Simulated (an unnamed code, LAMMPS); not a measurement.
# Glassy 67P2O5-20BaO-13Al2O3 (mol %) (86 atoms) in motion, part 3 of 3

Aim: follow glassy 67P2O5-20BaO-13Al2O3 (mol %) (86 atoms) for a short time with forces from DFT, then look at structure and electrons in the last frame.

unnamed code; Kohn-Sham DFT, LDA, PAW (set soft_2), plane waves.

The cell: 20 P, 3 Ba, 4 Al and 59 O. The quench rate of 20 K/ps is orders of magnitude faster than experiment. The starting topology of bonds comes from the classical model. Sampling is at Γ alone, for a cell whose shortest periodic width is 11 Å. Spin–orbit coupling is left out.

So far, density (g/cm³): step 4 (distances and neighbours late in the run) 2.77.

## 5. Single point at the last frame

The last frame is solved once more, with the analyses that the dynamics left out.

The input, input.yaml:

```yaml
crystal:
  lattice:
    - [10.77141, 0.0, 0.0]
    - [0.0, 10.77141, 0.0]
    - [0.0, 0.0, 10.77141]
  atoms:
    - { symbol: P, position: [0.08546, 0.68258, 0.24114] }
    - { symbol: P, position: [0.83234, 0.10315, 0.77962] }
    - { symbol: P, position: [0.23482, 0.97421, 0.43776] }
    - { symbol: P, position: [0.15329, 0.20641, 0.01795] }
    - { symbol: P, position: [0.19962, 0.96795, 0.87737] }
    - { symbol: P, position: [0.00285, 0.33125, 0.45445] }
    - { symbol: P, position: [0.64144, 0.04898, 0.15858] }
    - { symbol: P, position: [0.48067, 0.72635, 0.93189] }
    - { symbol: P, position: [0.77913, 0.84374, 0.5532] }
    - { symbol: P, position: [0.48716, 0.53524, 0.46776] }
    - { symbol: P, position: [0.49979, 0.54349, 0.73281] }
    - { symbol: P, position: [0.45124, 0.11241, 0.54882] }
    - { symbol: P, position: [0.86487, 0.94915, 0.01034] }
    - { symbol: P, position: [0.85744, 0.34138, 0.6652] }
    - { symbol: P, position: [0.20508, 0.53, 0.46018] }
    - { symbol: P, position: [0.62812, 0.32193, 0.15159] }
    - { symbol: P, position: [0.79054, 0.0414, 0.38696] }
    - { symbol: P, position: [0.35615, 0.33262, 0.09869] }
    - { symbol: P, position: [0.41462, 0.26428, 0.77748] }
    - { symbol: P, position: [0.21279, 0.74403, 0.00601] }
    - { symbol: Ba, position: [0.77366, 0.57188, 0.9132] }
    - { symbol: Ba, position: [0.17629, 0.45305, 0.79767] }
    - { symbol: Ba, position: [0.77058, 0.56522, 0.31067] }
    - { symbol: Al, position: [0.59303, 0.92497, 0.7417] }
    - { symbol: Al, position: [0.03384, 0.94064, 0.64253] }
    - { symbol: Al, position: [0.03735, 0.06554, 0.24814] }
    - { symbol: Al, position: [0.6449, 0.28713, 0.44669] }
    - { symbol: O, position: [0.28176, 0.25021, 0.79741] }
    - { symbol: O, position: [0.12594, 0.98248, 0.52974] }
    - { symbol: O, position: [0.78408, 0.18232, 0.39261] }
    - { symbol: O, position: [0.57879, 0.66465, 0.00166] }
    - { symbol: O, position: [0.32412, 0.08213, 0.49495] }
    - { symbol: O, position: [0.31864, 0.86675, 0.42148] }
    - { symbol: O, position: [0.52828, 0.84741, 0.87252] }
    - { symbol: O, position: [0.17413, 0.88114, 0.00099] }
    - { symbol: O, position: [0.16713, 0.57351, 0.32203] }
    - { symbol: O, position: [0.46289, 0.59814, 0.60162] }
    - { symbol: O, position: [0.13764, 0.09474, 0.92122] }
    - { symbol: O, position: [0.91492, 0.8462, 0.5917] }
    - { symbol: O, position: [0.70059, 0.19051, 0.1301] }
    - { symbol: O, position: [0.49859, 0.28732, 0.1069] }
    - { symbol: O, position: [0.69066, 0.42616, 0.09031] }
    - { symbol: O, position: [0.54064, 0.15208, 0.45171] }
    - { symbol: O, position: [0.3318, 0.96532, 0.8452] }
    - { symbol: O, position: [0.32245, 0.3701, 0.2247] }
    - { symbol: O, position: [0.14111, 0.40003, 0.46216] }
    - { symbol: O, position: [0.34649, 0.49556, 0.43711] }
    - { symbol: O, position: [0.18597, 0.03216, 0.31421] }
    - { symbol: O, position: [0.73544, 0.98602, 0.50907] }
    - { symbol: O, position: [0.55014, 0.41735, 0.49974] }
    - { symbol: O, position: [0.07872, 0.16967, 0.12849] }
    - { symbol: O, position: [0.51284, 0.0213, 0.13505] }
    - { symbol: O, position: [0.09392, 0.31642, 0.96148] }
    - { symbol: O, position: [0.48937, 0.00062, 0.6228] }
    - { symbol: O, position: [0.68036, 0.00593, 0.29485] }
    - { symbol: O, position: [0.35545, 0.4241, 0.99223] }
    - { symbol: O, position: [0.41873, 0.4268, 0.7582] }
    - { symbol: O, position: [0.42412, 0.65113, 0.8163] }
    - { symbol: O, position: [0.73797, 0.31506, 0.59119] }
    - { symbol: O, position: [0.10707, 0.91864, 0.78219] }
    - { symbol: O, position: [0.87531, 0.0701, 0.91635] }
    - { symbol: O, position: [0.98277, 0.2981, 0.59529] }
    - { symbol: O, position: [0.90996, 0.42351, 0.41589] }
    - { symbol: O, position: [0.43512, 0.23366, 0.6315] }
    - { symbol: O, position: [0.05681, 0.78624, 0.32343] }
    - { symbol: O, position: [0.02705, 0.21706, 0.38545] }
    - { symbol: O, position: [0.85608, 0.82946, 0.94136] }
    - { symbol: O, position: [0.63731, 0.34243, 0.29331] }
    - { symbol: O, position: [0.91639, 0.00732, 0.33545] }
    - { symbol: O, position: [0.54296, 0.61758, 0.37514] }
    - { symbol: O, position: [0.29122, 0.2155, 0.04808] }
    - { symbol: O, position: [0.35911, 0.74702, 0.00323] }
    - { symbol: O, position: [0.75731, 0.7633, 0.44716] }
    - { symbol: O, position: [0.72504, 0.97124, 0.06685] }
    - { symbol: O, position: [0.63464, 0.53792, 0.7497] }
    - { symbol: O, position: [0.87471, 0.46409, 0.71076] }
    - { symbol: O, position: [0.18977, 0.69475, 0.13528] }
    - { symbol: O, position: [0.51078, 0.21483, 0.85446] }
    - { symbol: O, position: [0.69508, 0.82892, 0.66596] }
    - { symbol: O, position: [0.15332, 0.66711, 0.91247] }
    - { symbol: O, position: [0.95931, 0.95943, 0.10982] }
    - { symbol: O, position: [0.84315, 0.24795, 0.7828] }
    - { symbol: O, position: [0.98488, 0.60997, 0.18117] }
    - { symbol: O, position: [0.70393, 0.05395, 0.76828] }
    - { symbol: O, position: [0.18339, 0.59863, 0.57585] }
    - { symbol: O, position: [0.923, 0.05125, 0.69166] }
kpoints:
  mp_grid: { grid: [1, 1, 1] }
hamiltonian:
  xc: lda
scf:
  occupations: { method: fixed }
output:
  forces: true
  stress: true
  populations: intrinsic
  dos:
    method: { smearing: { sigma: 0.15 } }
    de: 0.1
    projected: { site_lists: { Al: [Al], Ba: [Ba], O: [O], P: [P] } }
  eigenvalues: true
  write_density: true
  write_potential: true
  volumetric_format: npy
```

Command:

```
> dft run input.yaml --threads 4 --pin off --max-ram 8192MiB --backend cpu --events-out ev --progress --plain --runs-dir out
```

What it wrote:

```text
[...]
Crystal: 86 atoms, lattice volume = 1249.734 Å³
Basis set: ecut = 420 eV, 24303 PW (Γ)
Bands: 334, of which v1, the nominal top of the filled ones, is band 248 counted from 1 (247 counted from 0)
Symmetry: 1 space group operations
[...]
k-points: 1
[...]
SCF iter   1: F=—  HF=-66716.547880 eV  |F-HF|=—  |Δ(HF+E_count)|=         —  Δρ=1.20e-2  dr2=1.58e0  ethr=1.77e-3  ⟨swp⟩=7.0  Hψ=1466  notcnv=0  defer=82
[...]
SCF iter  10: F=-66716.096814 eV  HF=-66716.096814 eV  |F-HF|=4.84e-8  |Δ(HF+E_count)|=   5.00e-8  Δρ=2.13e-6  dr2=7.27e-8  ethr=2.02e-11  ⟨swp⟩=31.0  Hψ=4714  notcnv=0
SCF 1 converged in 10 iterations: F = -66716.096814 eV  dr2 = 7.27e-8
[...]
SCF converged after 10 iterations
Free energy (F): -66716.096814 eV
[...]
Internal energy: -66716.096814 eV  (E = F + TS)
E sigma→0 (E₀):  -66716.096814 eV
Fermi energy:    3.263404 eV
[...]
--- Forces (eV/Å), atoms counted from 1 ---
  atom   1  P      0.16154057    -2.33780560     1.77698680
  atom   2  P     -0.09365325    -1.42348480     2.44219089
  atom   3  P      1.01486010    -0.61307352    -2.34718586
  atom   4  P     -2.80844006    -0.05122527    -0.95082341
  atom   5  P      0.14481533     0.24722609    -0.13139822
  atom   6  P      2.82125156     0.27352432    -2.07145519
  atom   7  P      0.97333027     0.32838871    -1.09338679
  atom   8  P      0.44560331     1.55314871    -1.95852645
  atom   9  P      0.50223425     0.34020127     0.29289195
  atom  10  P     -2.50798401     0.38284988    -0.54952843
  atom  11  P     -2.29142209     1.22250996     0.10003067
  atom  12  P     -0.90509934    -0.49049883     1.19992901
  atom  13  P     -1.20710462    -0.53205793    -0.67482018
  atom  14  P     -2.58935346    -3.11291864    -2.19485524
[...]
atom  85  O     -0.06840713     0.09331677     0.06443050
  atom  86  O      0.68496417     0.83584820    -0.92135710
  max |Σ_I F_I| component: 4.97e-4 eV/Å
--- Stress (GPa, compression-positive) ---
       -0.650253      -0.491606      -0.758550
       -0.491605      -0.841512       0.652163
       -0.758550       0.652163      -0.943214
  P = ⅓ Tr σ = -0.8117 GPa (-8.117 kbar)
--- Band table (eV) ---
[...]
--- intrinsic populations: 86 sites ---
  site symbol       q [e]
     0      P      2.9210
     1      P      2.7926
     2      P      2.8667
[...]
85      O      6.8939
  spilling = -0.000000 (of n_electrons = 496.000000)
```

Elapsed: 19 s, on 4 threads of Arm Neoverse V2, shared host; peak memory 1.4 GiB.

The run gave:

```
free energy                                      : -66716.0968 eV
free energy per atom                             : -775.7686 eV/atom
SCF cycles                                       : 10
pressure                                         : -0.8117 GPa
r.m.s. force component                           : 1.064 eV/Å
longest force                                    : 5.124 eV/Å
Fermi energy                                     : 3.263 eV
gap (highest filled to lowest empty level) : 3.549 eV
```

Neighbours are counted within 2.11 Å (O-P), 2.23 Å (O-Al), 3.29 Å (O-Ba), the cutoffs taken from the dynamics.

Length of the force by element and coordination:

| element | coordination | atoms | mean length of the force (eV/Å) | spread | least | most |
| --- | --- | --- | --- | --- | --- | --- |
| Al | all | 4 | 1.84 | 0.251 | 1.60 | 2.26 |
| Al | 4 | 2 | 1.98 | 0.280 | 1.70 | 2.26 |
| Al | 5 | 2 | 1.70 | 0.0973 | 1.60 | 1.80 |
| Ba | all | 3 | 1.42 | 0.447 | 1.08 | 2.05 |
| Ba | 5 | 1 | 2.05 | 0 | 2.05 | 2.05 |
| Ba | 6 | 2 | 1.10 | 0.0256 | 1.08 | 1.13 |
| O | all | 59 | 1.26 | 0.659 | 0.132 | 3.74 |
| O | 1 | 6 | 1.09 | 0.401 | 0.669 | 1.76 |
| O | 2 | 50 | 1.29 | 0.698 | 0.132 | 3.74 |
| O | 3 | 3 | 1.17 | 0.115 | 1.01 | 1.25 |
| P | all | 20 | 2.48 | 1.21 | 0.315 | 5.12 |

Intrinsic-atomic-orbital charges by element and coordination:

| element | coordination | atoms | mean charge (e) | spread | least | most |
| --- | --- | --- | --- | --- | --- | --- |
| Al | all | 4 | 1.32 | 0.0619 | 1.23 | 1.39 |
| Al | 4 | 2 | 1.37 | 0.019 | 1.35 | 1.39 |
| Al | 5 | 2 | 1.27 | 0.0403 | 1.23 | 1.31 |
| Ba | all | 3 | 1.81 | 0.0196 | 1.78 | 1.83 |
| Ba | 5 | 1 | 1.82 | 0 | 1.82 | 1.82 |
| Ba | 6 | 2 | 1.81 | 0.0235 | 1.78 | 1.83 |
| O | all | 59 | -0.907 | 0.0732 | -1.07 | -0.811 |
| O | 1 | 6 | -0.909 | 0.0291 | -0.959 | -0.870 |
| O | 2 | 50 | -0.904 | 0.0759 | -1.07 | -0.811 |
| O | 3 | 3 | -0.960 | 0.0681 | -1.05 | -0.886 |
| P | all | 20 | 2.14 | 0.041 | 2.08 | 2.22 |

Density of states as counts of states in windows of 1 eV (from the Fermi level), total and the larger projections:

| from (eV) | to (eV) | total | O p | P p | O s | Ba p |
| --- | --- | --- | --- | --- | --- | --- |
| -14 | -13 | 2.0 | 1.2 | 0.3 | 0.2 | 0.0 |
| -13 | -12 | 9.4 | 5.3 | 1.2 | 1.1 | 0.3 |
| -12 | -11 | 17.8 | 5.8 | 1.2 | 0.9 | 8.6 |
| -11 | -10 | 16.7 | 6.4 | 1.6 | 0.8 | 6.9 |
| -10 | -9 | 15.2 | 10.2 | 2.8 | 0.7 | 0.2 |
| -9 | -8 | 16.2 | 11.1 | 2.5 | 1.0 | 0.1 |
| -8 | -7 | 16.4 | 11.4 | 2.0 | 1.5 | 0.1 |
| -7 | -6 | 29.4 | 21.6 | 2.9 | 3.1 | 0.3 |
| -6 | -5 | 42.1 | 33.9 | 2.7 | 3.2 | 0.4 |
| -5 | -4 | 46.4 | 40.2 | 1.9 | 2.1 | 0.3 |
| -4 | -3 | 56.7 | 51.3 | 1.8 | 1.4 | 0.2 |
| -3 | -2 | 53.5 | 49.6 | 1.5 | 0.8 | 0.1 |
| -2 | -1 | 38.9 | 36.5 | 1.0 | 0.3 | 0.1 |
| -1 | 0 | 10.3 | 9.7 | 0.2 | 0.0 | 0.0 |
| 0 | 1 | 1.2 | 1.2 | 0.0 | 0.0 | 0.0 |
| 1 | 3 | 0.0 | 0.0 | 0.0 | 0.0 | 0.0 |
| 3 | 4 | 2.0 | 0.1 | 0.1 | 0.4 | 0.0 |
| 4 | 5 | 7.7 | 0.8 | 0.9 | 0.8 | 0.0 |

With fixed occupations the program's Fermi level is the highest filled level; weight inside the gap is the broadening of levels at its edges.

Between -26 and -14 eV lie 122 more states.

The levels nearest the highest filled one (over half full), pooled over k-points and spins:

| level less the highest filled one (eV) | occupation |
| --- | --- |
| -1.03 | 2 |
| -0.736 | 2 |
| -0.413 | 2 |
| -0.356 | 2 |
| -0.165 | 2 |
| 0 | 2 |
| 3.55 | 0 |
| 4.59 | 0 |
| 4.67 | 0 |
| 4.80 | 0 |
| 4.96 | 0 |
| 5.07 | 0 |

Electrostatic potential energy in the ab plane at fractional z = 0.452, with atoms of P and Al and O within 0.2 Å of it. With pseudopotentials it is smooth inside the atoms' cores, unlike the true potential.

Ten even steps from '_' (-52 eV) to '@' (11 eV), each cell a mean:
```
@@@@@@%%##--______++%%@@@@@@@@@@@@@@@@@@@@##++**##%%%%@@@@@@
@@@@@@@@%%++::..--**##@@@@@@@@@@@@@@@@@@@@%%%%%%%%%%@@@@@@@@
@@@@@@@@@@%%####++--==%%@@@@@@@@@@@@@@@@@@@@%%%%%%%%@@@@@@@@
@@@@@@@@@@@@@@@@**--==%%@@@@@@@@@@@@@@@@@@@@%%%%%%%%@@@@@@@@
@@@@@@@@@@@@@@@@@@%%@@@@@@@@@@@@@@@@@@@@@@##----**@@@@@@@@@@
@@@@@@@@@@@@@@@@@@@@@@@@@@@@@@@@@@@@@@@@@@++....==@@@@@@@@@@
@@@@@@@@@@@@@@@@@@@@@@@@@@@@@@@@@@@@@@@@@@##====##@@@@@@@@@@
@@@@@@@@@@@@@@@@@@@@@@@@@@@@@@@@@@@@@@@@@@@@@@@@@@@@@@@@@@@@
@@@@@@@@@@%%%%%%@@@@@@@@@@%%%%%%%%@@@@@@@@@@@@@@@@@@@@@@@@@@
@@@@@@%%##==--++##%%@@%%##++----**%%@@@@@@@@%%%%%%@@@@@@@@@@
@@@@@@%%==______++**++****..____::##%%@@@@%%%%%%%%@@@@@@@@@@
@@@@@@%%==______==--..::==..____--##%%@@@@@@%%%%@@@@@@@@@@@@
@@@@%%##++--::==**==::--****====++##%%@@@@@@@@@@@@@@##**##@@
##%%##--..--##%%%%%%##%%@@%%%%**==++%%@@@@@@@@@@@@%%++--==##
::==++::__--##@@@@@@@@@@@@@@@@%%****####%%%%%%@@@@@@**====--
____==**++##@@@@@@@@@@@@@@@@@@@@%%##******##%%@@@@@@@@##--__
__..++%%@@@@@@@@@@@@@@@@@@@@@@@@%%****##****##@@@@@@@@%%==__
==++%%@@@@@@@@@@@@@@@@@@@@@@@@@@%%****##****%%@@@@@@@@%%##++
####%%@@@@@@@@@@@@@@@@@@@@@@@@%%####******##%%%%%%@@@@@@@@%%
@@@@@@@@@@@@@@@@@@@@@@@@@@%%##--..--##%%%%%%%%**##@@@@@@@@@@
@@@@@@@@@@@@@@@@@@%%%%%%%%%%**::__--##@@@@@@%%%%%%@@@@@@@@@@
@@@@@@@@@@@@@@%%##====##%%%%%%**++##@@@@@@%%##****##%%@@@@@@
@@@@@@@@@@%%******==++%%%%%%%%@@@@@@@@@@@@%%**====**%%@@@@@@
@@@@@@@@%%++..__::**%%@@@@@@@@@@@@@@@@@@%%**====++**%%@@@@@@
```
Columns run along a (10.8 Å; values clipped at the 3rd and 97th percentile), rows up along b (10.8 Å). Atoms in or near the plane, at fractional coordinates: P at (0.23, 0.97), P at (0.00, 0.33), P at (0.49, 0.54), P at (0.21, 0.53), Al at (0.64, 0.29), O at (0.54, 0.15), O at (0.14, 0.40), O at (0.35, 0.50), O at (0.76, 0.76).

Valence density in the ab plane at fractional z = 0.452, with atoms of P and Al and O within 0.2 Å of it. It is the smooth field of the valence electrons, not physical close to the nuclei.

Values in e/Å³, 13 rows by 16 columns, each cell a mean:
```
0.1 0.3 0.7 0.5 0.8 0.7 0.1 0.0 0.0 0.0 0.1 0.9 1.0 0.2 0.1 0.0
0.0 0.1 0.1 0.4 2.0 3.4 0.5 0.0 0.0 0.0 0.0 0.2 0.4 0.2 0.1 0.0
0.0 0.0 0.0 0.1 0.5 0.9 0.2 0.0 0.0 0.0 0.1 1.9 3.7 0.7 0.1 0.0
0.0 0.0 0.0 0.0 0.0 0.0 0.0 0.0 0.1 0.1 0.1 1.6 3.1 0.5 0.0 0.0
0.0 0.0 0.1 0.2 0.1 0.0 0.1 0.2 0.6 0.3 0.1 0.1 0.2 0.1 0.0 0.0
0.0 0.1 0.4 0.4 0.6 1.1 0.8 0.5 0.8 0.5 0.1 0.1 0.1 0.1 0.0 0.0
0.1 0.3 0.9 0.5 1.3 4.9 2.4 0.6 0.9 0.6 0.1 0.0 0.1 0.2 0.8 0.4
0.5 1.9 5.1 1.2 0.2 0.6 0.4 0.3 1.7 1.5 0.2 0.0 0.1 0.5 3.0 1.8
0.4 1.0 1.7 0.4 0.0 0.0 0.0 0.1 0.4 0.4 0.1 0.1 0.1 0.1 0.6 0.7
1.1 0.5 0.1 0.0 0.0 0.0 0.0 0.1 0.3 0.3 0.1 0.2 0.3 0.2 0.1 0.5
0.7 0.3 0.0 0.0 0.1 0.2 0.1 0.6 3.8 2.3 0.3 0.4 1.2 0.6 0.1 0.2
0.1 0.1 0.1 0.1 0.9 2.1 0.6 0.6 2.8 1.6 0.2 0.2 0.6 0.4 0.1 0.0
0.1 0.2 0.5 0.5 1.0 1.3 0.3 0.1 0.1 0.1 0.1 0.9 1.2 0.4 0.2 0.1
```
Columns run along a (10.8 Å), rows up along b (10.8 Å). Atoms in or near the plane, at fractional coordinates: P at (0.23, 0.97), P at (0.00, 0.33), P at (0.49, 0.54), P at (0.21, 0.53), Al at (0.64, 0.29), O at (0.54, 0.15), O at (0.14, 0.40), O at (0.35, 0.50), O at (0.76, 0.76).

Mean intrinsic-atomic-orbital charges: Al +1.32, Ba +1.81, O -0.91, P +2.14 e.

The surroundings of O57, which has 3 bonded neighbours where the commonest count for O is 2, nearest first, numbered as they follow in the input and with coordinates relative to it.

| atom | x | y | z | distance (Å) | bonds | intrinsic-atomic-orbital charge (e) | Fx | Fy | Fz (eV/Å) |
| --- | --- | --- | --- | --- | --- | --- | --- | --- | --- |
| O57 | 0.00 | 0.00 | 0.00 | 0.00 | 3 | -0.89 | 1.05 | -0.03 | -0.67 |
| P11 | 0.87 | 1.26 | -0.27 | 1.55 | 4 | 2.11 | -2.29 | 1.22 | 0.10 |
| P19 | -0.04 | -1.75 | 0.21 | 1.76 | 4 | 2.08 | -0.11 | 0.60 | -1.50 |
| O28 | -1.48 | -1.90 | 0.42 | 2.44 | 2 | -1.05 | -1.35 | -0.24 | -0.01 |
| O64 | 0.18 | -2.08 | -1.36 | 2.49 | 2 | -0.86 | 0.22 | -0.42 | -0.09 |
| O58 | 0.06 | 2.42 | 0.63 | 2.50 | 2 | -0.84 | 1.44 | -2.13 | -1.12 |
| O37 | 0.48 | 1.85 | -1.69 | 2.54 | 2 | -0.84 | 0.37 | 0.17 | 0.61 |
| O56 | -0.68 | -0.03 | 2.52 | 2.61 | 2 | -1.07 | -0.37 | -0.40 | 0.39 |
| O75 | 2.33 | 1.20 | -0.09 | 2.62 | 2 | -1.01 | -0.68 | -0.25 | -0.22 |
| Ba22 | -2.61 | 0.28 | 0.43 | 2.66 | 6 | 1.78 | -0.37 | 0.97 | 0.27 |
| O78 | 0.99 | -2.28 | 1.04 | 2.70 | 1 | -0.90 | 1.57 | -0.17 | 0.79 |

The column of bonds counts only the pairs O-P within 2.11 Å, O-Al within 2.23 Å, O-Ba within 3.29 Å; other neighbours, such as metal atoms beside each other in a compound, aren't counted, and periodic images can show an atom twice.

## 6. Results

| Property | Result |
| --- | --- |
| mean temperature, second half | 454 K |
| temperature swing, second half | 30.51 K |
| slope of the conserved energy against time, by least squares | -0.313 meV/atom/ps |
| free energy per atom | -775.7686 eV/atom |
| pressure | -0.8117 GPa |
| r.m.s. force component | 1.064 eV/Å |
| gap (highest filled to lowest empty level) | 3.549 eV |
| wall time of the 2 DFT runs | 20 min |

Over the second half of 249 fs the temperature averages 454 K, falling from about 496 to 426 K (means over the first and last quarter of that half). The conserved energy stays within 0.12 meV/atom, peak to peak. The count of bonds goes from 115 in the first frame to 115 in the last, by one set of cutoffs: 2 pairs passed out of them and 2 came within. The run spans 0.25 ps, too short for its means to be equilibrium values. Counting bonds as in the table, 50 % of Al atoms have 4 and as many 5, 67 % of Ba atoms have 6, 85 % of O atoms have 2 and all P atoms have 4 bonded neighbours. 66 % of the oxygens bridge two formers (P and Al) and 34 % are non-bridging. The highest filled and lowest empty levels differ by 3.55 eV (at Γ alone); a local or semilocal functional tends to put such gaps too low. In a disordered cell it changes from sample to sample, and tail or defect levels can set it.

Caveats: The network of bonds at the start is that of the classical potential that made the cell; in DFT 2 of its 115 bonded pairs passed out of the cutoffs and 2 came within them. The pressure of a single frame lacks the kinetic term, about 0.43 GPa here.

[Logs are printed without paths, hosts, clocks, repeated set-up lines and the standing remarks that a program may print on its own settings, such as how far it seeks lower states.]

[Hosts, paths, dates, database ids (printed as entryN), source tags and the programs' standing remarks are cut or masked in the printed files.]
